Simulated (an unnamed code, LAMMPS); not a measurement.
# Liquid hydrogen fluoride at 293 K (116 atoms) in motion, part 2 of 3

Wanted: a short trajectory of liquid hydrogen fluoride at 293 K (116 atoms) with its pair distributions.

unnamed code; Kohn-Sham DFT, PBE, PAW (set soft_2), plane waves.

The cell: 58 F and 58 H. The network of bonds at the start is that of the classical potential that made the cell. Only the Γ point is sampled, in a cell whose shortest periodic width is 12 Å.

So far. Step 3 (Single point at the start): The r.m.s. force component of 0.77 eV/Å sets the starting point.

### 4. Dynamics started at 293 K

A Langevin thermostat couples each atom to a heat bath, at the price of damped dynamics. The time step is 0.5 fs, short enough for the stretching of bonds to hydrogen.

Contents of input.yaml:

```yaml
crystal:
  lattice:
    - [12.40002, 0.0, 0.0]
    - [0.0, 12.40002, 0.0]
    - [0.0, 0.0, 12.40002]
  atoms:
    [... the 116 atom lines of step 3 ...]
kpoints:
  mp_grid: { grid: [1, 1, 1] }
hamiltonian:
  xc: pbe
scf:
  occupations: { method: gaussian, width: 0.05 }
output:
  forces: true
md:
  timestep: 0.5
  n_steps: 240
  ensemble: nvt_langevin
  temperature: 293
  initial_velocities: maxwell_boltzmann
  seed: 7559
```

Run with:

```console
$ dft run input.yaml --threads 4 --pin off --max-ram 8192MiB --backend cpu --events-out ev --progress --plain --runs-dir out
```

Numbers of over 12 decimals in the logs are rounded to 6 here.

What it wrote:

```text
Warning: md: disabling space-group detection — thermal motion breaks the input geometry's symmetry, so no spatial operation reduces the k-mesh or symmetrises the density; time reversal is kept, so that k and −k are solved as one point where they differ and the mesh holds both, and exact exchange and, on two spinor components, a DFT+U term hold to it where the run has them: [...]
[...]
Crystal: 116 atoms, lattice volume = 1906.633 Å³
Basis set: ecut = 420 eV, 37385 PW (Γ), exchange–correlation on 180×180×180 points (8 copies of the dense FFT grid, shifted against one another)
Bands: 348, of which v1, the nominal top of the filled ones, is band 232 counted from 1 (231 counted from 0)
Symmetry: 1 space group operations
k-points: 1
[...]
SCF iter   1: F=—  HF=-47817.356192 eV  |F-HF|=—  |Δ(HF+E_count)|=         —  Δρ=4.00e-3  dr2=2.57e-1  ethr=1.77e-3  ⟨swp⟩=5.0  Hψ=1312  notcnv=0  defer=98
[...]
SCF iter   9: F=-47817.274144 eV  HF=-47817.274144 eV  |F-HF|=2.48e-8  |Δ(HF+E_count)|=   5.93e-8  Δρ=1.30e-6  dr2=2.63e-8  ethr=2.16e-11  ⟨swp⟩=4.0  Hψ=990  notcnv=0
SCF 1 converged in 9 iterations: F = -47817.274144 eV  dr2 = 2.63e-8
[...]
md step     0: t =     0.00 fs  T =   290.5 K  F+E_penalty+E_count = -47817.27414362 eV  E_kin = 4.355416 eV  (9 SCF iters)
[... from here on, the SCF cycles and remarks between the steps are left out ...]
md step     1: t =     0.50 fs  T =   291.7 K  F+E_penalty+E_count = -47817.32750993 eV  E_kin = 4.373161 eV  (7 SCF iters)
md step     2: t =     1.00 fs  T =   302.8 K  F+E_penalty+E_count = -47817.49292425 eV  E_kin = 4.539483 eV  (7 SCF iters)
md step     3: t =     1.50 fs  T =   312.3 K  F+E_penalty+E_count = -47817.72192982 eV  E_kin = 4.683199 eV  (7 SCF iters)
md step     4: t =     2.00 fs  T =   321.2 K  F+E_penalty+E_count = -47817.94253508 eV  E_kin = 4.815629 eV  (7 SCF iters)
md step     5: t =     2.50 fs  T =   333.3 K  F+E_penalty+E_count = -47818.10039237 eV  E_kin = 4.997454 eV  (5 SCF iters)
md step     6: t =     3.00 fs  T =   339.3 K  F+E_penalty+E_count = -47818.18004959 eV  E_kin = 5.087726 eV  (5 SCF iters)
md step     7: t =     3.50 fs  T =   340.4 K  F+E_penalty+E_count = -47818.19784809 eV  E_kin = 5.104696 eV  (5 SCF iters)
md step     8: t =     4.00 fs  T =   340.5 K  F+E_penalty+E_count = -47818.18841476 eV  E_kin = 5.105299 eV  (5 SCF iters)
md step     9: t =     4.50 fs  T =   339.8 K  F+E_penalty+E_count = -47818.18796159 eV  E_kin = 5.094467 eV  (5 SCF iters)
md step    10: t =     5.00 fs  T =   341.5 K  F+E_penalty+E_count = -47818.22168402 eV  E_kin = 5.120887 eV  (7 SCF iters)
md step    11: t =     5.50 fs  T =   349.6 K  F+E_penalty+E_count = -47818.29600834 eV  E_kin = 5.242506 eV  (5 SCF iters)
md step    12: t =     6.00 fs  T =   355.3 K  F+E_penalty+E_count = -47818.41394043 eV  E_kin = 5.327232 eV  (5 SCF iters)
md step    13: t =     6.50 fs  T =   362.6 K  F+E_penalty+E_count = -47818.56979218 eV  E_kin = 5.436788 eV  (5 SCF iters)
md step    14: t =     7.00 fs  T =   369.8 K  F+E_penalty+E_count = -47818.74741542 eV  E_kin = 5.544449 eV  (5 SCF iters)
md step    15: t =     7.50 fs  T =   379.0 K  F+E_penalty+E_count = -47818.93127856 eV  E_kin = 5.682828 eV  (5 SCF iters)
md step    16: t =     8.00 fs  T =   379.7 K  F+E_penalty+E_count = -47819.09790883 eV  E_kin = 5.692556 eV  (5 SCF iters)
md step    17: t =     8.50 fs  T =   389.1 K  F+E_penalty+E_count = -47819.24356539 eV  E_kin = 5.833572 eV  (5 SCF iters)
md step    18: t =     9.00 fs  T =   406.6 K  F+E_penalty+E_count = -47819.36864339 eV  E_kin = 6.096793 eV  (5 SCF iters)
md step    19: t =     9.50 fs  T =   413.7 K  F+E_penalty+E_count = -47819.45420379 eV  E_kin = 6.203686 eV  (5 SCF iters)
md step    20: t =    10.00 fs  T =   413.9 K  F+E_penalty+E_count = -47819.48312338 eV  E_kin = 6.205461 eV  (7 SCF iters)
md step    21: t =    10.50 fs  T =   413.9 K  F+E_penalty+E_count = -47819.44694167 eV  E_kin = 6.205451 eV  (5 SCF iters)
md step    22: t =    11.00 fs  T =   413.4 K  F+E_penalty+E_count = -47819.35686515 eV  E_kin = 6.198516 eV  (5 SCF iters)
md step    23: t =    11.50 fs  T =   399.4 K  F+E_penalty+E_count = -47819.23752938 eV  E_kin = 5.988072 eV  (5 SCF iters)
[...]
md step   233: t =   116.50 fs  T =   343.0 K  F+E_penalty+E_count = -47821.06070713 eV  E_kin = 5.142368 eV  (5 SCF iters)
md step   234: t =   117.00 fs  T =   336.8 K  F+E_penalty+E_count = -47821.01908353 eV  E_kin = 5.049789 eV  (5 SCF iters)
md step   235: t =   117.50 fs  T =   335.5 K  F+E_penalty+E_count = -47820.96531526 eV  E_kin = 5.030315 eV  (5 SCF iters)
md step   236: t =   118.00 fs  T =   334.4 K  F+E_penalty+E_count = -47820.91935527 eV  E_kin = 5.014097 eV  (5 SCF iters)
md step   237: t =   118.50 fs  T =   331.3 K  F+E_penalty+E_count = -47820.89289744 eV  E_kin = 4.968270 eV  (5 SCF iters)
md step   238: t =   119.00 fs  T =   337.7 K  F+E_penalty+E_count = -47820.88977373 eV  E_kin = 5.064135 eV  (5 SCF iters)
md step   239: t =   119.50 fs  T =   341.4 K  F+E_penalty+E_count = -47820.90156070 eV  E_kin = 5.118577 eV  (5 SCF iters)
md step   240: t =   120.00 fs  T =   341.9 K  F+E_penalty+E_count = -47820.92216221 eV  E_kin = 5.126756 eV  (7 SCF iters)
SCF converged after 7 iterations
Free energy (F): -47820.922162 eV
[...]
Internal energy: -47820.922162 eV  (E = F + TS)
E sigma→0 (E₀):  -47820.922162 eV
Fermi energy:    -2.516930 eV
[...]
--- Forces (eV/Å), atoms counted from 1 ---
  atom   1  F      0.81241310     0.72127562    -0.98884083
  atom   2  H     -0.81038592    -0.27521610     0.60653333
  atom   3  F      0.08251539     0.48672123     0.18719380
  atom   4  H     -0.21701425    -0.61796395     0.01590672
  atom   5  F      0.37169820    -0.21866576    -0.42089235
  atom   6  H     -0.06011171     0.22042518     0.53961395
  atom   7  F     -1.10329458    -1.03094000     0.20853649
  atom   8  H      1.14792512     1.24764331     0.10322255
  atom   9  F      0.13843030     0.55102061     0.72232618
  atom  10  H     -0.14771004    -0.49533963    -0.78961455
  atom  11  F      0.31604933     0.16577563     0.29085604
  atom  12  H     -0.08202089    -0.08868724    -0.03496780
  atom  13  F      0.14117855    -0.05423386     0.09853691
  atom  14  H     -0.14163080     0.44967315     0.10666573
[...]
atom 115  F      0.09324498    -0.53891830    -2.21404401
  atom 116  H      0.45129818     0.52389791     1.81527093
  max |Σ_I F_I| component: 4.13e-5 eV/Å
--- MD trajectory: 240 steps, t = 0.0 → 120.0 fs ---
  final state: T = 341.9 K   F+E_penalty+E_count = -47820.92216221 eV   E_kin = 5.126756 eV
```

Run time: 32 min. Hardware: 4 threads of Arm Neoverse V2, shared host; peak memory 2.3 GiB.

The program notes that it switched symmetry off.

Rows from the run:

| time (fs) | T (K) | potential (meV/atom) |
| --- | --- | --- |
| 0.0 | 290 | 0.0 |
| 8.0 | 380 | -15.7 |
| 16.0 | 367 | -15.1 |
| 24.0 | 424 | -26.7 |
| 32.0 | 388 | -25.6 |
| 40.0 | 394 | -26.5 |
| 48.0 | 420 | -33.4 |
| 56.0 | 378 | -31.8 |
| 64.0 | 375 | -33.4 |
| 72.0 | 357 | -33.3 |
| 80.0 | 317 | -28.3 |
| 88.0 | 341 | -31.7 |
| 96.0 | 332 | -29.1 |
| 104.0 | 345 | -31.8 |
| 112.0 | 345 | -34.3 |
| 120.0 | 342 | -31.4 |

Mean square displacement from the first frame to the last: F 0.36 Å², H 0.24 Å².

Mean square displacement against time lag:

| time lag (fs) | F (Å²) | H (Å²) |
| --- | --- | --- |
| 0.5 | 1.3e-5 | 2.1e-4 |
| 2.5 | 3.3e-4 | 0.00496 |
| 5.0 | 0.00131 | 0.0173 |
| 7.5 | 0.00291 | 0.0334 |
| 10.0 | 0.00510 | 0.0525 |
| 12.5 | 0.00786 | 0.0741 |
| 15.0 | 0.0112 | 0.0947 |
| 17.5 | 0.0150 | 0.111 |
| 20.0 | 0.0192 | 0.121 |
| 22.5 | 0.0239 | 0.128 |
| 25.0 | 0.0290 | 0.131 |
| 27.5 | 0.0344 | 0.128 |
| 30.0 | 0.0402 | 0.121 |
| 32.5 | 0.0464 | 0.114 |
| 35.0 | 0.0529 | 0.106 |
| 37.5 | 0.0597 | 0.0986 |
| 40.0 | 0.0669 | 0.0933 |
| 42.5 | 0.0743 | 0.0917 |
| 45.0 | 0.0820 | 0.0938 |
| 47.5 | 0.0900 | 0.0987 |
| 50.0 | 0.0982 | 0.107 |
| 52.5 | 0.107 | 0.117 |
| 55.0 | 0.115 | 0.130 |
| 57.5 | 0.124 | 0.142 |
| 60.0 | 0.133 | 0.154 |

The drift taken off is the plain mean over atoms, not the centre of mass, so with hydrogen in the cell the heavy atoms' values at short lags are too large.

Over the second half of 120 fs the temperature averages 345 K with swings of 21 K r.m.s. From first frame to last F has the largest mean square displacement, 0.36 Å² at the end; the farthest move is 1.16 Å. The mean temperature of 345 K lies well off the 293 K of the input, so the thermostat hasn't yet brought the run to equilibrium. The run spans 0.12 ps, too short for its means to be equilibrium values.

### 5. Local order late in the run

The g(r) is a mean over the second half.

Density 1.01 g/cm³, 16.44 Å³ an atom.

Mean of 14 frames. g(r), total and by pair (bins of 0.1 Å):

```csv
r (Å),total,F-F,F-H,H-H
0.75,0.00,0.00,0.00,0.00
0.85,0.02,0.00,0.04,0.00
0.95,12.70,0.00,25.40,0.00
1.05,1.32,0.00,2.64,0.00
1.15,0.00,0.00,0.00,0.00
1.25,0.00,0.00,0.00,0.00
1.35,0.12,0.00,0.24,0.00
1.45,1.01,0.00,2.02,0.00
1.55,1.52,0.00,3.05,0.00
1.65,1.43,0.00,2.84,0.02
1.75,0.59,0.00,1.14,0.08
1.85,0.34,0.00,0.56,0.24
1.95,0.20,0.00,0.12,0.54
2.05,0.28,0.00,0.08,0.96
2.15,0.39,0.00,0.08,1.40
2.25,0.53,0.04,0.04,1.98
2.35,0.81,0.93,0.10,2.10
2.45,1.14,2.60,0.15,1.64
2.55,1.11,2.97,0.32,0.84
2.65,0.77,1.68,0.41,0.59
2.75,0.60,1.06,0.53,0.26
2.85,0.82,1.00,0.80,0.66
2.95,0.88,0.96,1.00,0.58
3.05,0.94,0.75,1.07,0.85
3.15,1.17,1.05,1.44,0.76
3.25,1.11,0.81,1.41,0.81
3.35,1.05,0.96,1.21,0.83
3.45,1.15,1.27,1.26,0.82
3.55,0.99,0.86,1.14,0.81
3.65,0.98,0.93,1.12,0.77
3.75,1.06,1.00,1.08,1.08
3.85,1.10,0.98,1.15,1.10
3.95,1.03,0.93,1.04,1.09
4.05,1.00,0.76,1.00,1.26
4.15,1.08,0.69,1.09,1.44
4.25,0.98,0.67,1.00,1.27
4.35,1.02,0.91,0.96,1.23
4.45,1.02,0.94,0.99,1.18
4.55,1.05,1.12,0.92,1.22
4.65,1.00,1.19,0.86,1.09
4.75,1.06,1.40,0.93,0.97
4.85,1.00,1.33,0.87,0.94
4.95,0.95,1.05,0.95,0.85
5.05,0.91,0.96,0.92,0.85
```

(Part 2 of 3 ends here.)

[Logs are printed without paths, hosts, clocks, repeated set-up lines and the standing remarks that a program may print on its own settings, such as how far it seeks lower states.]

[Hosts, paths, dates, database ids (printed as entryN), source tags and the programs' standing remarks are cut or masked in the printed files.]
